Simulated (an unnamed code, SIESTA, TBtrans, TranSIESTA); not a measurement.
## Green-function transport: B chain with two Si atoms in line (relaxed at zero bias, lead layers held)

Which level of theory is enough for the transmission of B chain with two Si atoms in line (relaxed at zero bias, lead layers held)? The current runs along the third cell vector; the first and last atoms are layers of the leads.

Method: PBE, numerical atomic orbitals (DZP), PseudoDojo norm-conserving files converted to PSML; other levels are named step by step, in the first sound run; inputs show where later runs differ, in SIESTA 5.4.2, the unnamed code, TranSIESTA 5.4.2 and TBtrans 5.4.2.

### Step 1. Set-up

The cell holds 16 atoms: 14 B and 2 Si. Its edges and angles: a = 9.000 Å, b = 9.000 Å, c = 26.075 Å, α = 90.0°, β = 90.0°, γ = 90.0°. Regions: left electrode layer, 5 atoms (5 B); scattering region, 6 atoms (4 B and 2 Si); right electrode layer, 5 atoms (5 B). Vacuum lies along a and b. The structure's axis is c.

### Step 2. Relaxation with the leads held

Contact distances set the coupling to the leads, so they are relaxed before any transport step; the lead layers are held so that they stay copies of the electrode cell.

RELAX.fdf reads:

```
SystemLabel RELAX
NumberOfAtoms 16
NumberOfSpecies 2
%block ChemicalSpeciesLabel
  1 5 B
  2 14 Si
%endblock ChemicalSpeciesLabel
LatticeConstant 1.0 Ang
%block LatticeVectors
  9.000000 0.000000 0.000000
  0.000000 9.000000 0.000000
  0.000000 0.000000 26.074800
%endblock LatticeVectors
AtomicCoordinatesFormat Ang
%block AtomicCoordinatesAndAtomicSpecies
  4.500000 4.500000 0.775000 1
  4.500000 4.500000 2.325000 1
  4.500000 4.500000 3.875000 1
  4.500000 4.500000 5.425000 1
  4.500000 4.500000 6.975000 1
  4.500000 4.500000 8.525000 1
  4.500000 4.500000 10.075000 1
  4.500000 4.500000 11.937400 2
  4.500000 4.500000 14.137400 2
  4.500000 4.500000 15.999800 1
  4.500000 4.500000 17.549800 1
  4.500000 4.500000 19.099800 1
  4.500000 4.500000 20.649800 1
  4.500000 4.500000 22.199800 1
  4.500000 4.500000 23.749800 1
  4.500000 4.500000 25.299800 1
%endblock AtomicCoordinatesAndAtomicSpecies
XC.Functional GGA
XC.Authors PBE
PAO.BasisSize DZP
PAO.EnergyShift 0.01 Ry
PAO.SplitNorm 0.15
Mesh.Cutoff 250 Ry
ElectronicTemperature 800 K
Spin non-polarized
MaxSCFIterations 100
SCF.MustConverge false
SCF.DM.Tolerance 0.0002
SCF.H.Tolerance 0.002 eV
SCF.Mixer.Method Pulay
SCF.Mixer.Weight 0.1
SCF.Mixer.History 10
WriteMullikenPop 1
%block kgrid.MonkhorstPack
  1 0 0 0.0
  0 1 0 0.0
  0 0 4 0.0
%endblock kgrid.MonkhorstPack
MD.TypeOfRun Broyden
MD.Steps 40
MD.MaxForceTol 0.05 eV/Ang
MD.MaxDispl 0.15 Ang
Geometry.Must.Converge false
WriteForces true
WriteMDXmol true
%block Geometry.Constraints
  atom [1 -- 5]
  atom [12 -- 16]
%endblock Geometry.Constraints
```

Command:

```
> OMP_NUM_THREADS=1 mpirun -n 2 siesta RELAX.fdf > relax.out
```

Log:

```text
[set-up: chosen lines alone; mixer, timer, moment and ruler lines and repeats of a warning are left out throughout]
                           *  WELCOME TO SIESTA  *
reinit: Reading from file RELAX.fdf
reinit: System Label: RELAX
%block PAO.Basis                 # Define Basis set
# WARNING: This information might be incomplete!
B                     2                    # Species label, number of l-shells
 n=2   0   2                         # n, l, Nzeta
   5.254      3.670
   1.000      1.000
 n=2   1   2 P   1                   # n, l, Nzeta, Polarization, NzetaPol
   6.393      4.475
   1.000      1.000
Si                    2                    # Species label, number of l-shells
 n=3   0   2                         # n, l, Nzeta
   5.392      3.847
   1.000      1.000
 n=3   1   2 P   1                   # n, l, Nzeta, Polarization, NzetaPol
   6.844      4.952
   1.000      1.000
%endblock PAO.Basis
siesta: System type = chain
initatomlists: Number of atoms, orbitals, and projectors:     16   208   148
redata: Spin configuration                          = none
redata: Mesh Cutoff                                 =   250.0000 Ry
redata: Max. number of SCF Iter                     =      100
Total number of electrons:    50.000000
siesta: k-grid: Number of k-points = 3
  [ 1 -- 5 ]
  [ 12 -- 16 ]
                        Begin Broyden opt. move =      0
Attempting to read DM from file... Failed...
InitMesh: MESH = 90 x 90 x 250 = 2025000
InitMesh: Mesh cutoff (required, used) =   250.000   254.062 Ry
[...]
iscf     Eharris(eV)        E_KS(eV)     FreeEng(eV)     dDmax    Ef(eV) dHmax(eV)
   scf:    1    -1187.397785    -1268.868894    -1269.050462  1.957822 -6.332824 23.545756
   scf:    2    -1156.434074    -1279.527642    -1279.692976  0.388165 -6.009817 18.391671
   scf:    3    -1313.382690    -1315.532984    -1315.675602  0.096564 -6.081781  4.475184
   scf:    4    -1316.857586    -1316.396335    -1316.536746  0.016791 -5.960726  2.387762
   scf:    5    -1316.958253    -1316.742366    -1316.882154  0.021949 -5.717871  1.692123
   scf:    6    -1317.221849    -1317.043607    -1317.183204  0.033866 -5.311977  0.413131
   scf:    7    -1317.076317    -1317.073687    -1317.213104  0.006208 -5.280985  0.149634
   scf:    8    -1317.070878    -1317.076586    -1317.216154  0.002579 -5.277294  0.104970
   scf:    9    -1317.061559    -1317.070123    -1317.209779  0.001342 -5.270063  0.210252
   scf:   10    -1317.082309    -1317.078955    -1317.218457  0.004862 -5.296810  0.034666
   scf:   11    -1317.078615    -1317.079134    -1317.218583  0.002487 -5.311849  0.035511
   scf:   12    -1317.079306    -1317.079280    -1317.218743  0.000881 -5.308894  0.009820
   scf:   13    -1317.079273    -1317.079298    -1317.218769  0.000164 -5.309236  0.006875
   scf:   14    -1317.079308    -1317.079305    -1317.218774  0.000108 -5.309152  0.001015
SCF Convergence by DM+H criterion
max |DM_out - DM_in|         :     0.0001082341
max |H_out - H_in|      (eV) :     0.0010145235
SCF cycle converged after 14 iterations
[...]
siesta: E_KS(eV) =            -1317.0793
[...]
Max    0.995825    constrained
[...]
Begin Broyden opt. move =      1
[...]
InitMesh: MESH = 90 x 90 x 250 = 2025000
InitMesh: Mesh cutoff (required, used) =   250.000   254.062 Ry
[...]
iscf     Eharris(eV)        E_KS(eV)     FreeEng(eV)     dDmax    Ef(eV) dHmax(eV)
   scf:    1    -1314.428631    -1316.260539    -1316.399284  0.046285 -5.319245  3.526612
   scf:    2     -440.973763    -1029.202766    -1029.307295  0.399788 -4.900249 57.824318
[... further lines left out ...]
   scf:    8    -1317.139012    -1317.139011    -1317.278579  0.000222 -5.306699  0.005684
   scf:    9    -1317.139001    -1317.139009    -1317.278581  0.000150 -5.307599  0.003360
   scf:   10    -1317.139009    -1317.139011    -1317.278582  0.000045 -5.307469  0.003186
   scf:   11    -1317.139012    -1317.139011    -1317.278582  0.000015 -5.307519  0.001857
SCF Convergence by DM+H criterion
max |DM_out - DM_in|         :     0.0000151385
max |H_out - H_in|      (eV) :     0.0018570240
SCF cycle converged after 11 iterations
[...]
siesta: E_KS(eV) =            -1317.1390
[...]
Max    0.551951    constrained
[...]
Begin Broyden opt. move =      2
[...]
InitMesh: MESH = 90 x 90 x 250 = 2025000
InitMesh: Mesh cutoff (required, used) =   250.000   254.062 Ry
[...]
iscf     Eharris(eV)        E_KS(eV)     FreeEng(eV)     dDmax    Ef(eV) dHmax(eV)
   scf:    1    -1311.828723    -1315.435003    -1315.573755  0.059525 -5.320738  4.920516
   scf:    2      -56.149363     -905.183387     -905.188702  0.494043 -4.792526 70.360518
   scf:    3    -1337.749651    -1317.172635    -1317.312443  0.501989 -5.301350  0.193627
   scf:    4    -1317.177377    -1317.176107    -1317.315959  0.001790 -5.301015  0.035404
   scf:    5    -1317.176435    -1317.176362    -1317.316222  0.000464 -5.301474  0.010677
   scf:    6    -1317.176378    -1317.176372    -1317.316232  0.000074 -5.301963  0.007320
   scf:    7    -1317.176392    -1317.176384    -1317.316242  0.000205 -5.303709  0.004134
   scf:    8    -1317.176385    -1317.176385    -1317.316244  0.000044 -5.304091  0.003034
   scf:    9    -1317.176383    -1317.176385    -1317.316244  0.000082 -5.304819  0.001070
SCF Convergence by DM+H criterion
max |DM_out - DM_in|         :     0.0000820708
max |H_out - H_in|      (eV) :     0.0010699316
SCF cycle converged after 9 iterations
[...]
siesta: E_KS(eV) =            -1317.1764
[...]
Max    0.345010    constrained
[...]
Begin Broyden opt. move =      3
[...]
InitMesh: MESH = 90 x 90 x 250 = 2025000
InitMesh: Mesh cutoff (required, used) =   250.000   254.062 Ry
[...]
iscf     Eharris(eV)        E_KS(eV)     FreeEng(eV)     dDmax    Ef(eV) dHmax(eV)
   scf:    1    -1316.995675    -1317.120505    -1317.260116  0.010323 -5.308413  0.911817
   scf:    2    -1280.484603    -1305.188881    -1305.337110  0.091873 -5.222586 11.859545
   scf:    3    -1317.861438    -1317.178708    -1317.318646  0.083878 -5.304183  0.044707
   scf:    4    -1317.179176    -1317.179051    -1317.318992  0.000310 -5.304083  0.016141
   scf:    5    -1317.179098    -1317.179087    -1317.319028  0.000166 -5.304047  0.003974
   scf:    6    -1317.179089    -1317.179088    -1317.319030  0.000055 -5.304052  0.001626
SCF Convergence by DM+H criterion
max |DM_out - DM_in|         :     0.0000545659
max |H_out - H_in|      (eV) :     0.0016264671
SCF cycle converged after 6 iterations
[...]
siesta: E_KS(eV) =            -1317.1791
[...]
Max    0.072053    constrained
[...]
Begin Broyden opt. move =      4
[...]
InitMesh: MESH = 90 x 90 x 250 = 2025000
InitMesh: Mesh cutoff (required, used) =   250.000   254.062 Ry
[...]
iscf     Eharris(eV)        E_KS(eV)     FreeEng(eV)     dDmax    Ef(eV) dHmax(eV)
   scf:    1    -1317.169603    -1317.175462    -1317.315348  0.002013 -5.305097  0.219637
   scf:    2    -1314.432240    -1316.280462    -1316.421789  0.024049 -5.289346  3.177532
   scf:    3    -1317.228332    -1317.179184    -1317.319149  0.022352 -5.304154  0.011952
   scf:    4    -1317.179192    -1317.179193    -1317.319160  0.000070 -5.304124  0.002883
   scf:    5    -1317.179192    -1317.179193    -1317.319161  0.000023 -5.304118  0.001904
SCF Convergence by DM+H criterion
max |DM_out - DM_in|         :     0.0000229540
max |H_out - H_in|      (eV) :     0.0019044540
SCF cycle converged after 5 iterations
[...]
siesta: E_KS(eV) =            -1317.1792
[...]
Max    0.013189    constrained
[...]
outcoor: Relaxed atomic coordinates (Ang):
[...]
siesta: Final energy (eV):
siesta:  Band Struct. =    -465.767509
siesta:       Kinetic =     752.372395
siesta:       Hartree =    1356.703522
siesta:         Edftu =       0.000000
siesta:       Eso     =       0.000000
siesta:    Ext. field =       0.000000
siesta:         Exch. =    -458.265119
siesta:         Corr. =     -51.594036
siesta:     Bulk bias =       0.000000
siesta:   Exch.-corr. =    -509.859155
siesta:  Ion-electron =   -3347.641277
siesta:       Ion-ion =     431.245322
siesta:       Ekinion =       0.000000
siesta: D3 dispersion =       0.000000
siesta:         Total =   -1317.179193
siesta:         Fermi =      -5.304118
siesta: Atomic forces (eV/Ang):
siesta:      1    0.000000    0.000000   -0.013359
siesta:      2    0.000000    0.000000   -0.001568
siesta:      3    0.000000    0.000000    0.063518
siesta:      4    0.000000    0.000000   -0.016351
siesta:      5    0.000000    0.000000    0.994559
siesta:      6   -0.000000   -0.000000    0.003121
siesta:      7   -0.000000    0.000000   -0.001774
siesta:      8    0.000000   -0.000000    0.013189
siesta:      9    0.000000    0.000000   -0.011626
siesta:     10    0.000000   -0.000000    0.002477
siesta:     11   -0.000000    0.000000   -0.002139
siesta:     12    0.000000    0.000000   -0.994736
siesta:     13    0.000000    0.000000    0.016050
siesta:     14    0.000000   -0.000000   -0.064232
siesta:     15    0.000000    0.000000    0.000601
siesta:     16   -0.000000    0.000000    0.012270
siesta: ----------------------------------------
siesta:    Tot    0.000000    0.000000    0.000000
[...]
WARNING: BASIS_ENTHALPY and BASIS_HARRIS_ENTHALPY files are deprecated. They will be removed in future releases.
[...]
Mulliken Atomic Populations:
Atom #   charge [q] valence [e]  Species
     1    -0.001761    3.001761  B
     2    -0.000612    3.000612  B
     3    -0.005449    3.005449  B
     4    -0.015209    3.015209  B
     5    -0.017016    3.017016  B
     6    -0.024232    3.024232  B
     7     0.060330    2.939670  B
     8     0.003770    3.996230  Si
     9     0.003783    3.996217  Si
    10     0.060372    2.939628  B
    11    -0.024169    3.024169  B
    12    -0.016943    3.016943  B
    13    -0.015141    3.015141  B
    14    -0.005396    3.005396  B
    15    -0.000578    3.000578  B
    16    -0.001748    3.001748  B
--------------------
 Total    -0.000000
[...]
Job completed
Job completed
```

It took 69 s on 2 MPI ranks of Arm Neoverse V1, shared host; peak memory 0.66 GiB.

Relaxation path:

| step | energy less that of the first step (eV) |
| --- | --- |
| 1 | 0.0000 |
| 2 | -0.0597 |
| 3 | -0.0971 |
| 4 | -0.0998 |

The atoms that moved most (Å):

| atom | dx | dy | dz | length |
| --- | --- | --- | --- | --- |
| B10 | 0.000 | 0.000 | -0.055 | 0.055 |
| B7 | 0.000 | 0.000 | 0.055 | 0.055 |
| Si9 | 0.000 | 0.000 | -0.037 | 0.037 |
| Si8 | 0.000 | 0.000 | 0.037 | 0.037 |
| B11 | 0.000 | 0.000 | -0.035 | 0.035 |
| B6 | 0.000 | 0.000 | 0.035 | 0.035 |

This step gave:

| Quantity | Value |
| --- | --- |
| free energy | -1317.3192 eV |
| Fermi energy | -5.304 eV |
| orbitals | 208 |
| largest force component on a free atom | 0.01319 eV/Å |
| geometry steps | 5 |

The path lists 4 of the run's 5 geometries; the energy of the last one is missing from the table. From the first geometry to the last the energy changes by -0.0999 eV.

(Continued in part 2 of 5.)

[Logs are printed without paths, hosts, clocks, repeated set-up lines and the standing remarks that a program may print on its own settings, such as how far it seeks lower states.]

[Hosts, paths, dates, database ids (printed as entryN), source tags and the programs' standing remarks are cut or masked in the printed files.]

[The hand estimate by Mott's formula is printed only where it lies within 25 % of the full integral.]
